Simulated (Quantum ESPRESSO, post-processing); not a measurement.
# Thickness dependence of 1T-HfTe2, part 4 of 7

Wanted: polarisability and band edges of 1T-HfTe2, layer by layer.

Quantum ESPRESSO 7.5; plane-wave DFT, PBE, GBRV ultrasoft pseudopotentials.

So far. Step 6 (Ground state, 1 layer: field −0.1 V/Å): By band count these two levels touch or overlap: there is no gap, and they are no band edges. Step 7 (Electrostatic potential, 1 layer): The slope in the vacuum is 0.100 eV/Å for an applied 0.10 V/Å, as it should be.

## (8) Bands along a path, 1 layer: no field

The density is frozen and the levels are solved along a path.

File n1.f0.bands.in:

```
&control
  prefix = 'n1.f0.bands'
  outdir = './out'
  pseudo_dir = './pseudo'
  calculation = 'bands'
  tefield = .true.
  dipfield = .true.
/
&system
  ibrav = 0
  nat = 3
  ntyp = 2
  ecutwfc = 40
  ecutrho = 200
  occupations = 'smearing'
  smearing = 'fd'
  degauss = 0.004
  edir = 3
  emaxpos = 0.97
  eopreg = 0.04
  eamp = 0.0
  nbnd = 16
/
&electrons
  conv_thr = 1e-07
  mixing_beta = 0.4
  electron_maxstep = 120
  mixing_mode = 'local-TF'
/
ATOMIC_SPECIES
  Te  127.6000  te_pbe_v1.uspp.F.UPF
  Hf  178.4900  hf_pbe_v1.uspp.F.UPF
CELL_PARAMETERS angstrom
  3.92500719600000 0.00000000000000 0.00000000000000
  -1.96250359800000 3.39915594200000 0.00000000000000
  0.00000000000000 0.00000000000000 20.79314733000000
ATOMIC_POSITIONS crystal
  Te  0.666666666700 0.333333333300 0.414226316200
  Hf  0.000000000000 0.000000000000 0.500000000000
  Te  0.333333333300 0.666666666700 0.585773683800
K_POINTS crystal_b
4
  0.0000000000 0.0000000000 0.0000000000 12
  0.5000000000 0.0000000000 0.0000000000 12
  0.3333333333 0.3333333333 0.0000000000 12
  0.0000000000 0.0000000000 0.0000000000 1
```

Started as:

```
$ cp -r out/n1.f0.save out/n1.f0.bands.save
$ cp out/n1.f0.xml out/n1.f0.bands.xml
$ OMP_NUM_THREADS=1 mpirun -n 4 pw.x -nk 4 -in n1.f0.bands.in > n1.f0.bands.out
```

Log:

```text
[banner, memory and clock lines left out]
Program PWSCF v.7.5 starts

          URL

     Presently no symmetry can be used with electric field

     Atomic positions and unit cell read from directory:
     ./out/n1.f0.bands.save/

     G-vector sticks info

     bravais-lattice index     =            0
     lattice parameter (alat)  =       7.4172  a.u.
     unit-cell volume          =    1872.0971 (a.u.)^3
     number of atoms/cell      =            3
     number of atomic types    =            2
     number of electrons       =        24.00
     number of Kohn-Sham states=           16
     kinetic-energy cutoff     =      40.0000  Ry
     charge density cutoff     =     200.0000  Ry
     Exchange-correlation= SLA  PW   PBE  PBE
                           (   1   4   3   4   0   0   0)

     celldm(1)=   7.417189  celldm(2)=   0.000000  celldm(3)=   0.000000
     celldm(4)=   0.000000  celldm(5)=   0.000000  celldm(6)=   0.000000

     crystal axes: (cart. coord. in units of alat)
               a(1) = (   1.000000   0.000000   0.000000 )
               a(2) = (  -0.500000   0.866025   0.000000 )
               a(3) = (   0.000000   0.000000   5.297607 )

     reciprocal axes: (cart. coord. in units 2 pi/alat)
               b(1) = (  1.000000  0.577350 -0.000000 )
               b(2) = (  0.000000  1.154701  0.000000 )
               b(3) = (  0.000000 -0.000000  0.188764 )

     PseudoPot. # 1 for Te read from file:
     ./pseudo/te_pbe_v1.uspp.F.UPF
     Pseudo is Ultrasoft + core correction, Zval =  6.0
     Generated by new atomic code, or converted to UPF format
     Using radial grid of  891 points,  5 beta functions with:
                l(1) =   0
                l(2) =   0
                l(3) =   1
                l(4) =   1
                l(5) =   2
     Q(r) pseudized with  6 coefficients,  rinner =    1.800   1.800   1.800
                                                       1.800   1.800

     PseudoPot. # 2 for Hf read from file:
     ./pseudo/hf_pbe_v1.uspp.F.UPF
     Pseudo is Ultrasoft + core correction, Zval = 12.0
     Generated by new atomic code, or converted to UPF format
     Using radial grid of  921 points,  8 beta functions with:
                l(1) =   0
                l(2) =   0
                l(3) =   0
                l(4) =   1
                l(5) =   1
                l(6) =   2
                l(7) =   2
                l(8) =   3
     Q(r) pseudized with  6 coefficients,  rinner =    1.200   1.200   1.200
                                                       1.200   1.200   1.200
                                                       1.200

     atomic species   valence    mass     pseudopotential
     Te                6.00   127.60000     Te( 1.00)
     Hf               12.00   178.49000     Hf( 1.00)

     No symmetry found

   Cartesian axes

     site n.     atom                  positions (alat units)
         1        Te     tau(   1) = (   0.5000000   0.2886751   2.1944084  )
         2        Hf     tau(   2) = (   0.0000000   0.0000000   2.6488037  )
         3        Te     tau(   3) = (  -0.0000000   0.5773503   3.1031990  )

     number of k points=    37  Fermi-Dirac smearing, width (Ry)=  0.0040
                       cart. coord. in units 2pi/alat
        k(    1) = (   0.0000000   0.0000000   0.0000000), wk =   0.0540541
        k(    2) = (   0.0416667   0.0240563   0.0000000), wk =   0.0540541
        k(    3) = (   0.0833333   0.0481125   0.0000000), wk =   0.0540541
        k(    4) = (   0.1250000   0.0721688   0.0000000), wk =   0.0540541
        k(    5) = (   0.1666667   0.0962250   0.0000000), wk =   0.0540541
        k(    6) = (   0.2083333   0.1202813   0.0000000), wk =   0.0540541
        k(    7) = (   0.2500000   0.1443376   0.0000000), wk =   0.0540541
        k(    8) = (   0.2916667   0.1683938   0.0000000), wk =   0.0540541
        k(    9) = (   0.3333333   0.1924501   0.0000000), wk =   0.0540541
        k(   10) = (   0.3750000   0.2165064   0.0000000), wk =   0.0540541
        k(   11) = (   0.4166667   0.2405626   0.0000000), wk =   0.0540541
        k(   12) = (   0.4583333   0.2646189   0.0000000), wk =   0.0540541
        k(   13) = (   0.5000000   0.2886751   0.0000000), wk =   0.0540541
        k(   14) = (   0.4861111   0.3127314   0.0000000), wk =   0.0540541
        k(   15) = (   0.4722222   0.3367877   0.0000000), wk =   0.0540541
        k(   16) = (   0.4583333   0.3608439   0.0000000), wk =   0.0540541
        k(   17) = (   0.4444444   0.3849002   0.0000000), wk =   0.0540541
        k(   18) = (   0.4305556   0.4089564   0.0000000), wk =   0.0540541
        k(   19) = (   0.4166667   0.4330127   0.0000000), wk =   0.0540541
        k(   20) = (   0.4027778   0.4570690   0.0000000), wk =   0.0540541
        k(   21) = (   0.3888889   0.4811252   0.0000000), wk =   0.0540541
        k(   22) = (   0.3750000   0.5051815   0.0000000), wk =   0.0540541
        k(   23) = (   0.3611111   0.5292377   0.0000000), wk =   0.0540541
        k(   24) = (   0.3472222   0.5532940   0.0000000), wk =   0.0540541
        k(   25) = (   0.3333333   0.5773503   0.0000000), wk =   0.0540541
        k(   26) = (   0.3055556   0.5292377   0.0000000), wk =   0.0540541
        k(   27) = (   0.2777778   0.4811252   0.0000000), wk =   0.0540541
        k(   28) = (   0.2500000   0.4330127   0.0000000), wk =   0.0540541
        k(   29) = (   0.2222222   0.3849002   0.0000000), wk =   0.0540541
        k(   30) = (   0.1944444   0.3367877   0.0000000), wk =   0.0540541
        k(   31) = (   0.1666667   0.2886751   0.0000000), wk =   0.0540541
        k(   32) = (   0.1388889   0.2405626   0.0000000), wk =   0.0540541
        k(   33) = (   0.1111111   0.1924501   0.0000000), wk =   0.0540541
        k(   34) = (   0.0833333   0.1443376   0.0000000), wk =   0.0540541
        k(   35) = (   0.0555556   0.0962250   0.0000000), wk =   0.0540541
        k(   36) = (   0.0277778   0.0481125   0.0000000), wk =   0.0540541
        k(   37) = (   0.0000000   0.0000000   0.0000000), wk =   0.0540541

     Dense  grid:    89421 G-vectors     FFT dimensions: (  36,  36, 180)

     Smooth grid:    63837 G-vectors     FFT dimensions: (  30,  30, 160)

     Check: negative core charge=   -0.000009

     The potential is recalculated from file :
     ./out/n1.f0.bands.save/charge-density

     negative rho (up, down):  1.124E-01 0.000E+00

     Adding external electric field

     Computed dipole along edir(3) :
        Dipole               -0.0000 Ry au,         -0.0000 Debye
        Dipole field         -0.0000 Ry au,

        Potential amp.        0.0000 Ry
        Total length         37.7216 bohr

     Starting wfcs are   21 randomized atomic wfcs

     Band Structure Calculation
     Davidson diagonalization with overlap

     ethr =  4.17E-10,  avg # of iterations = 45.2

     End of band structure calculation

          k = 0.0000 0.0000 0.0000 (  8065 PWs)   bands (ev):

   -63.4771 -32.0745 -32.0700 -32.0700 -12.5970 -11.6114  -5.1438  -2.5582
    -2.5582  -2.0978  -0.1577  -0.1577   0.3969   0.4115   0.4115   2.8997

          k = 0.0417 0.0241 0.0000 (  8041 PWs)   bands (ev):

   -63.4770 -32.0742 -32.0712 -32.0702 -12.5785 -11.6043  -5.1218  -2.6838
    -2.5526  -1.9979  -0.4477  -0.2949   0.3877   0.5493   0.5881   2.9428

          k = 0.0833 0.0481 0.0000 (  8033 PWs)   bands (ev):

   -63.4769 -32.0750 -32.0733 -32.0711 -12.5236 -11.5835  -5.0566  -2.9236
    -2.5374  -1.8377  -0.9753  -0.5463   0.3395   0.8008   0.8292   3.0321

          k = 0.1250 0.0722 0.0000 (  8027 PWs)   bands (ev):

   -63.4768 -32.0810 -32.0725 -32.0721 -12.4341 -11.5500  -4.9513  -3.1843
    -2.5170  -1.7301  -1.5497  -0.8032   0.2557   1.0259   1.0531   2.8010

          k = 0.1667 0.0962 0.0000 (  8037 PWs)   bands (ev):

   -63.4766 -32.0889 -32.0744 -32.0704 -12.3131 -11.5051  -4.8125  -3.4397
    -2.4986  -2.1819  -1.6407  -1.0357   0.1334   1.1939   1.2733   2.6328

          k = 0.2083 0.1203 0.0000 (  8061 PWs)   bands (ev):

   -63.4764 -32.0981 -32.0765 -32.0685 -12.1651 -11.4511  -4.6550  -3.6776
    -2.7528  -2.4916  -1.6613  -1.2294  -0.0212   1.3485   1.4502   2.6036

          k = 0.2500 0.1443 0.0000 (  8029 PWs)   bands (ev):

   -63.4761 -32.1077 -32.0788 -32.0665 -11.9970 -11.3903  -4.5220  -3.8844
    -3.2470  -2.5047  -1.7561  -1.3756  -0.1846   1.5008   1.5870   2.7136

          k = 0.2917 0.1684 0.0000 (  8019 PWs)   bands (ev):

   -63.4759 -32.1174 -32.0811 -32.0644 -11.8183 -11.3253  -4.5444  -4.0202
    -3.5605  -2.5407  -1.9114  -1.4729  -0.3291   1.6601   1.6966   2.9311

          k = 0.3333 0.1925 0.0000 (  8015 PWs)   bands (ev):

   -63.4756 -32.1264 -32.0832 -32.0625 -11.6424 -11.2577  -4.7997  -4.1150
    -3.5834  -2.5934  -2.0960  -1.5295  -0.4403   1.7922   1.8273   3.2060

          k = 0.3750 0.2165 0.0000 (  8007 PWs)   bands (ev):

   -63.4754 -32.1341 -32.0850 -32.0608 -11.4877 -11.1879  -5.1220  -4.2092
    -3.4489  -2.6506  -2.2688  -1.5585  -0.5188   1.8792   1.9889   3.1826

          k = 0.4167 0.2406 0.0000 (  7993 PWs)   bands (ev):

   -63.4753 -32.1399 -32.0865 -32.0595 -11.3740 -11.1173  -5.3984  -4.2746
    -3.3147  -2.6999  -2.3904  -1.5719  -0.5706   1.9539   2.1035   2.9334

          k = 0.4583 0.2646 0.0000 (  7971 PWs)   bands (ev):

   -63.4752 -32.1436 -32.0873 -32.0588 -11.3099 -11.0592  -5.5806  -4.3102
    -3.2387  -2.7326  -2.4442  -1.5774  -0.6005   2.0059   2.1222   2.8556

          k = 0.5000 0.2887 0.0000 (  7944 PWs)   bands (ev):

   -63.4752 -32.1448 -32.0876 -32.0584 -11.2900 -11.0362  -5.6441  -4.3212
    -3.2180  -2.7441  -2.4546  -1.5789  -0.6104   2.0247   2.1059   2.8672

          k = 0.4861 0.3127 0.0000 (  7966 PWs)   bands (ev):

   -63.4752 -32.1446 -32.0880 -32.0585 -11.2866 -11.0357  -5.6362  -4.3195
    -3.2147  -2.7592  -2.4511  -1.6646  -0.5406   2.0195   2.1045   2.8789

          k = 0.4722 0.3368 0.0000 (  7952 PWs)   bands (ev):

   -63.4752 -32.1441 -32.0890 -32.0583 -11.2765 -11.0342  -5.6126  -4.3144
    -3.2053  -2.7995  -2.4451  -1.8702  -0.3808   2.0058   2.0971   2.9154

          k = 0.4583 0.3608 0.0000 (  7956 PWs)   bands (ev):

   -63.4751 -32.1432 -32.0908 -32.0582 -11.2602 -11.0319  -5.5736  -4.3064
    -3.1922  -2.8546  -2.4452  -2.1272  -0.1936   1.9882   2.0763   2.9778

          k = 0.4444 0.3849 0.0000 (  7958 PWs)   bands (ev):

   -63.4751 -32.1419 -32.0931 -32.0581 -11.2382 -11.0289  -5.5196  -4.2961
    -3.1811  -2.9160  -2.4573  -2.3972  -0.0057   1.9704   2.0363   3.0632

          k = 0.4306 0.4090 0.0000 (  7962 PWs)   bands (ev):

   -63.4751 -32.1403 -32.0960 -32.0579 -11.2115 -11.0255  -5.4513  -4.2846
    -3.1894  -2.9770  -2.6477  -2.4837   0.1749   1.9527   1.9754   3.0396

          k = 0.4167 0.4330 0.0000 (  7958 PWs)   bands (ev):

   -63.4751 -32.1384 -32.0994 -32.0576 -11.1812 -11.0221  -5.3696  -4.2731
    -3.2650  -3.0328  -2.8222  -2.5237   0.3470   1.8962   1.9306   2.9383

          k = 0.4028 0.4571 0.0000 (  7958 PWs)   bands (ev):

   -63.4750 -32.1362 -32.1031 -32.0574 -11.1489 -11.0190  -5.2761  -4.2629
    -3.4434  -3.0797  -2.8798  -2.5746   0.5118   1.8038   1.8966   2.8836

          k = 0.3889 0.4811 0.0000 (  7956 PWs)   bands (ev):

   -63.4750 -32.1338 -32.1070 -32.0571 -11.1162 -11.0167  -5.1729  -4.2552
    -3.6669  -3.1150  -2.8738  -2.6320   0.6704   1.7051   1.8456   2.8815

          k = 0.3750 0.5052 0.0000 (  7968 PWs)   bands (ev):

   -63.4750 -32.1311 -32.1110 -32.0569 -11.0851 -11.0158  -5.0641  -4.2510
    -3.8861  -3.1377  -2.8490  -2.6902   0.8213   1.6090   1.7784   2.9295

          k = 0.3611 0.5292 0.0000 (  7962 PWs)   bands (ev):

   -63.4749 -32.1282 -32.1149 -32.0567 -11.0580 -11.0165  -4.9578  -4.2507
    -4.0764  -3.1489  -2.8223  -2.7421   0.9571   1.5301   1.7007   3.0193

          k = 0.3472 0.5533 0.0000 (  7946 PWs)   bands (ev):

   -63.4749 -32.1252 -32.1186 -32.0566 -11.0372 -11.0195  -4.8720  -4.2538
    -4.2127  -3.1521  -2.8020  -2.7796   1.0561   1.4952   1.6188   3.1413

          k = 0.3333 0.5774 0.0000 (  7944 PWs)   bands (ev):

   -63.4749 -32.1220 -32.1220 -32.0565 -11.0251 -11.0250  -4.8379  -4.2597
    -4.2596  -3.1522  -2.7939  -2.7939   1.0891   1.5371   1.5371   3.2867

          k = 0.3056 0.5292 0.0000 (  7958 PWs)   bands (ev):

   -63.4750 -32.1275 -32.1154 -32.0568 -11.0455 -11.0356  -4.9149  -4.2737
    -4.0875  -3.1507  -2.8303  -2.7368   1.0361   1.3843   1.7660   2.9563

          k = 0.2778 0.4811 0.0000 (  7966 PWs)   bands (ev):

   -63.4750 -32.1305 -32.1087 -32.0574 -11.1025 -11.0796  -4.9671  -4.2808
    -3.7766  -3.1199  -2.9487  -2.5863   0.9736   1.2507   1.9727   2.7010

          k = 0.2500 0.4330 0.0000 (  7981 PWs)   bands (ev):

   -63.4752 -32.1306 -32.1020 -32.0585 -11.2278 -11.1278  -4.8983  -4.2678
    -3.4392  -3.1383  -3.0259  -2.3806   0.8985   1.1368   2.0486   2.6099

          k = 0.2222 0.3849 0.0000 (  7969 PWs)   bands (ev):

   -63.4754 -32.1275 -32.0957 -32.0601 -11.4019 -11.1882  -4.7123  -4.2219
    -3.3621  -3.1150  -2.8586  -2.1472   0.7715   1.0436   2.0889   2.5599

          k = 0.1944 0.3368 0.0000 (  8009 PWs)   bands (ev):

   -63.4756 -32.1217 -32.0899 -32.0621 -11.6072 -11.2576  -4.4751  -4.1325
    -3.5381  -2.8342  -2.6225  -1.9102   0.6168   0.9777   2.1141   2.5028

          k = 0.1667 0.2887 0.0000 (  8027 PWs)   bands (ev):

   -63.4759 -32.1135 -32.0847 -32.0644 -11.8239 -11.3315  -4.3816  -3.9938
    -3.4680  -2.6198  -2.3307  -1.6964   0.4877   0.9499   1.9723   2.5978

          k = 0.1389 0.2406 0.0000 (  8025 PWs)   bands (ev):

   -63.4762 -32.1037 -32.0802 -32.0668 -12.0343 -11.4048  -4.5152  -3.8048
    -3.0814  -2.4725  -2.0090  -1.5261   0.4116   0.9633   1.7307   2.8007

          k = 0.1111 0.1925 0.0000 (  8039 PWs)   bands (ev):

   -63.4764 -32.0937 -32.0765 -32.0692 -12.2238 -11.4727  -4.7103  -3.5694
    -2.6525  -2.2818  -1.7417  -1.3569   0.3839   0.9846   1.4732   2.8309

          k = 0.0833 0.1443 0.0000 (  8045 PWs)   bands (ev):

   -63.4767 -32.0843 -32.0737 -32.0712 -12.3816 -11.5304  -4.8897  -3.2964
    -2.5341  -1.7608  -1.6864  -1.0562   0.3840   0.9361   1.2177   2.8166

          k = 0.0556 0.0962 0.0000 (  8023 PWs)   bands (ev):

   -63.4769 -32.0766 -32.0730 -32.0715 -12.4995 -11.5745  -5.0280  -3.0017
    -2.5354  -1.7931  -1.1233  -0.6855   0.3928   0.7759   0.9510   3.0134

          k = 0.0278 0.0481 0.0000 (  8049 PWs)   bands (ev):

   -63.4770 -32.0741 -32.0717 -32.0703 -12.5724 -11.6020  -5.1145  -2.7172
    -2.5511  -1.9729  -0.5160  -0.3398   0.4002   0.5530   0.6457   2.9563

          k = 0.0000 0.0000 0.0000 (  8065 PWs)   bands (ev):

   -63.4771 -32.0745 -32.0700 -32.0700 -12.5970 -11.6114  -5.1438  -2.5582
    -2.5582  -2.0978  -0.1577  -0.1577   0.3969   0.4115   0.4115   2.8997

     XML data file, pseudopotentials, collected wavefunctions

                                        0.00s GPU  (     562 calls)
```

Elapsed: 22 s, on 4 MPI ranks of Arm Neoverse V1, shared host; peak memory 0.35 GiB; 86 s of CPU time.

Read from the output:

| Property | Result |
| --- | --- |
| dipole along the normal | 0 e·Å |
| valence top, on the run's zero | -0.1577 eV |
| conduction bottom, on the run's zero | -0.6104 eV |

Band numbers count within the set of bands kept for display. The electronic bands at the labelled points (eV, zero at the Fermi level; # counts the bands kept):

| point | #3 | #4 | #5 | #6 | #7 | #8 | #9 | #10 |
| --- | --- | --- | --- | --- | --- | --- | --- | --- |
| Γ | -1.96 | -1.50 | 0.44 | 0.44 | 0.99 | 1.01 | 1.01 | 3.50 |
| halfway | -2.65 | -1.91 | -1.16 | -0.78 | 0.41 | 2.10 | 2.18 | 3.31 |
| M | -2.62 | -2.15 | -1.86 | -0.98 | -0.01 | 2.62 | 2.70 | 3.46 |
| halfway | -2.67 | -2.44 | -2.23 | -1.93 | 0.94 | 2.49 | 2.53 | 3.54 |
| K | -3.66 | -2.56 | -2.20 | -2.20 | 1.69 | 2.13 | 2.13 | 3.88 |
| halfway | -2.87 | -2.02 | -1.73 | -1.10 | 1.08 | 1.55 | 2.57 | 3.19 |
| Γ | -1.96 | -1.50 | 0.44 | 0.44 | 0.99 | 1.01 | 1.01 | 3.50 |

The electronic bands as a text plot (rows in eV, shown from -5.0 to 3.1 only):

```
    2.9 |                                         **
    2.6 |             ****************      **********
    2.3 |         ******            ********          **
    1.9 |      ***                        ****          ****
    1.6 |   ***                       ************************
    1.2 | ***                       **          ******      ****
    0.9 |********                 **                  ***********
    0.6 |*       ***            **                              *
    0.2 | ***       *****     **                              **
   -0.1 |    **          *****                              **
   -0.5 |   *  ***                                        ****
   -0.8 |    **   *******                             ****
   -1.1 |   ********     *******                    **  ******
   -1.5 |***   **   ****        *               ****  **      ***
   -1.8 |*************  *************       ****    *************
   -2.2 | ***    *    **********************    ******  **    **
   -2.5 |    **   **       ***********************    **    **
   -2.8 |      **   *******         *         ********  ****
   -3.2 |        ***                 **     **        **
   -3.5 |           *******       ********************
   -3.9 |         ****     *******                ******
   -4.2 |    *****    **               *****  ****      ****
   -4.5 |****           *           ***     **              *****
   -4.9 |                ***********
         Γ                   M           K                      Γ
```

By band count these two levels touch or overlap: there is no gap, and they are no band edges.

## (9) Polarisability from the dipole between 0 and 0.1 V/A, 1 layer

Read from the output:

| Property | Result |
| --- | --- |
| change of slope in the vacuum | 0.09999 eV/Å |
| polarisability a cell | 6.494 Å³ |
| sheet polarisability 4πα/A | 6.117 Å |

Table of change of the potential energy, second field less first by z:

z (Å), change of the potential energy, second field less first (eV) and a bar from the least value:
```
      0.0     -0.366 #######
      0.5     -0.683 
      1.0     -0.633 #
      1.5     -0.583 ##
      2.0     -0.533 ###
      2.5     -0.483 ####
      3.0     -0.433 ######
      3.5     -0.383 #######
      4.0     -0.333 ########
      4.5     -0.283 #########
      5.0     -0.233 ##########
      5.5     -0.184 ###########
      6.0     -0.136 ############
      6.5     -0.091 #############
      7.0     -0.051 ##############
      7.5     -0.024 ###############
      8.0     -0.012 ###############
      8.5     -0.007 ###############
      9.0     -0.005 ###############
      9.5     -0.005 ###############
     10.0     -0.003 ###############
     10.5      0.001 ###############
     11.0      0.004 ###############
     11.5      0.004 ###############
     12.0      0.005 ###############
     12.5      0.008 ###############
     13.0      0.015 ################
     13.5      0.034 ################
     14.0      0.067 #################
     14.5      0.110 ##################
     15.0      0.157 ###################
     15.5      0.206 ####################
     16.0      0.255 #####################
     16.5      0.305 ######################
     17.0      0.355 #######################
     17.5      0.405 ########################
     18.0      0.455 ##########################
     18.5      0.505 ###########################
     19.0      0.555 ############################
     19.5      0.605 #############################
     20.0      0.655 ##############################
     20.5      0.122 ##################
```

(Part 4 of 7 ends here.)

[Logs are printed without paths, hosts, clocks, repeated set-up lines and the standing remarks that a program may print on its own settings, such as how far it seeks lower states.]

[Hosts, paths, dates, database ids (printed as entryN), source tags and the programs' standing remarks are cut or masked in the printed files.]

[Maps of the electrostatic potential energy from the unnamed code leave out the sawtooth potential of an applied field or a dipole correction, so their vacuum need not be flat; planar profiles and work functions include it.]
